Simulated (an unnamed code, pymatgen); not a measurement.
# What does LiGaSiSe₄ look like in a diffractometer?

```cif
data_sample
_cell_length_a 5.69581
_cell_length_b 5.69581
_cell_length_c 10.12728
_cell_angle_alpha 90.0000
_cell_angle_beta 90.0000
_cell_angle_gamma 90.0000
_space_group_name_H-M_alt 'I-4'
_space_group_IT_number 82
loop_
_space_group_symop_operation_xyz
  'x,y,z'
  'y,-x,-z'
  '-x,-y,z'
  '-y,x,-z'
  'x+1/2,y+1/2,z+1/2'
  'y+1/2,-x+1/2,-z+1/2'
  '-x+1/2,-y+1/2,z+1/2'
  '-y+1/2,x+1/2,-z+1/2'
loop_
_atom_site_label
_atom_site_type_symbol
_atom_site_fract_x
_atom_site_fract_y
_atom_site_fract_z
_atom_site_occupancy
  Se1 Se 0.78160 0.25858 0.11770 1
  Ga1 Ga 0.500000 0.500000 0.000000 1
  Si1 Si 0.000000 0.500000 0.250000 1
  Li1 Li 0.500000 0.000000 0.250000 1
```

The structure is made up (other elements in a known structure type) and was relaxed with DFT (PBEsol) in that symmetry; it need not be stable.

Give the powder pattern for Cu Kα1 X-rays, λ = 1.54056 Å, 2θ from 0° to 45° (lines of intensity 1 or more; isotropic B of 1.18 Å² (Se), 1.35 Å² (Ga), 1.79 Å² (Si) and 1.97 Å² (Li)).

```tsv
2θ (°)	d (Å)	I	hkl
17.500	5.0636	3.4	002
17.852	4.9645	17.3	101
22.052	4.0275	1.0	110
28.290	3.1521	100.0	112
30.763	2.9040	5.6	103
31.385	2.8479	13.7	200
35.425	2.5318	5.2	004
36.337	2.4703	11.3	121
42.122	2.1435	1.5	114
44.522	2.0333	4.8	213
44.978	2.0138	18.4	220
```

The strongest lines are 112 at 28.29°, 220 at 44.98° and 101 at 17.85°. Calculated with pymatgen: kinematic powder X-ray diffraction, neutral independent atoms without anomalous dispersion, Lorentz-polarisation factor of an unpolarised beam without monochromator. In this Laue class inequivalent planes fall at the same angle; a line is named by one strong member, which may differ between radiations.

Intensity goes as |F|² × multiplicity × Lorentz-polarisation factor, with F = Σ f exp(−B s²) × Σ exp 2πi(hx + ky + lz) over the elements, s = sin θ/λ (f in electrons):

| hkl | s (Å⁻¹) | Se: f·T × phase sum | Ga: f·T × phase sum | Si: f·T × phase sum | Li: f·T × phase sum | abs F | m | LP | I |
| --- | --- | --- | --- | --- | --- | --- | --- | --- | --- |
| 112 | 0.159 | 27.94 × (-0.01+7.80i) | 25.59 × (2.00) | 10.10 × (2.00) | 1.78 × (2.00) | 230.3 | 8 | 30.7 | 100.0 |
| 200 | 0.176 | 27.02 × (-7.67) | 24.79 × (2.00) | 9.63 × (2.00) | 1.70 × (2.00) | 134.9 | 4 | 24.5 | 13.7 |
| 103 | 0.172 | 27.20 × (-0.35+0.80i) | 24.95 × (-2.00) | 9.73 × (0.00-2.00i) | 1.72 × (0.00+2.00i) | 59.6 | 8 | 25.6 | 5.6 |

For 112, |F| is 77 % of what all atoms in phase would give; for 103 it is 21 %.

Predict the lines for neutrons of λ = 1.494 Å, 1° to 40° (all lines), with no thermal factor.

```csv
2θ (°),d (Å),I,hkl
16.967,5.0636,3.8,002
17.308,4.9645,24.9,101
21.377,4.0275,1.7,110
27.418,3.1521,100.0,112
29.811,2.9040,6.7,103
30.413,2.8479,17.2,200
34.320,2.5318,7.4,004
35.028,2.4822,0.4,202
35.203,2.4703,16.1,121
```

The strongest lines are 112 at 27.42°, 101 at 17.31° and 200 at 30.41°. Calculated with pymatgen: kinematic powder neutron diffraction, constant wavelength, bound coherent scattering lengths of natural elements, Lorentz factor 1/(sin² θ cos θ), nuclear scattering alone. In this Laue class inequivalent planes fall at the same angle; a line is named by one strong member, which may differ between radiations.

Scattering powers: Se Z = 34, b = 7.97 fm, Ga Z = 31, b = 7.288 fm, Si Z = 14, b = 4.1491 fm and Li Z = 3, b = -1.9 fm. Li scatters neutrons with a negative length.

What the underlying runs cost (LiGaSiSe4), all on 4 threads of Arm Neoverse V1, shared host:

| program | run | level | atoms | k-mesh | cutoff | wall time |
| --- | --- | --- | --- | --- | --- | --- |
| pymatgen | X-ray powder pattern | – | – | – | – | 1.6 s |
| pymatgen | neutron powder pattern | – | – | – | – | 1.5 s |
| unnamed code | cell relaxation | PBEsol | 7 | 7×7×7 | 420 eV | 87 s |

[Logs are printed without paths, hosts, clocks, repeated set-up lines and the standing remarks that a program may print on its own settings, such as how far it seeks lower states.]

[A formula made up here can match a known compound.]
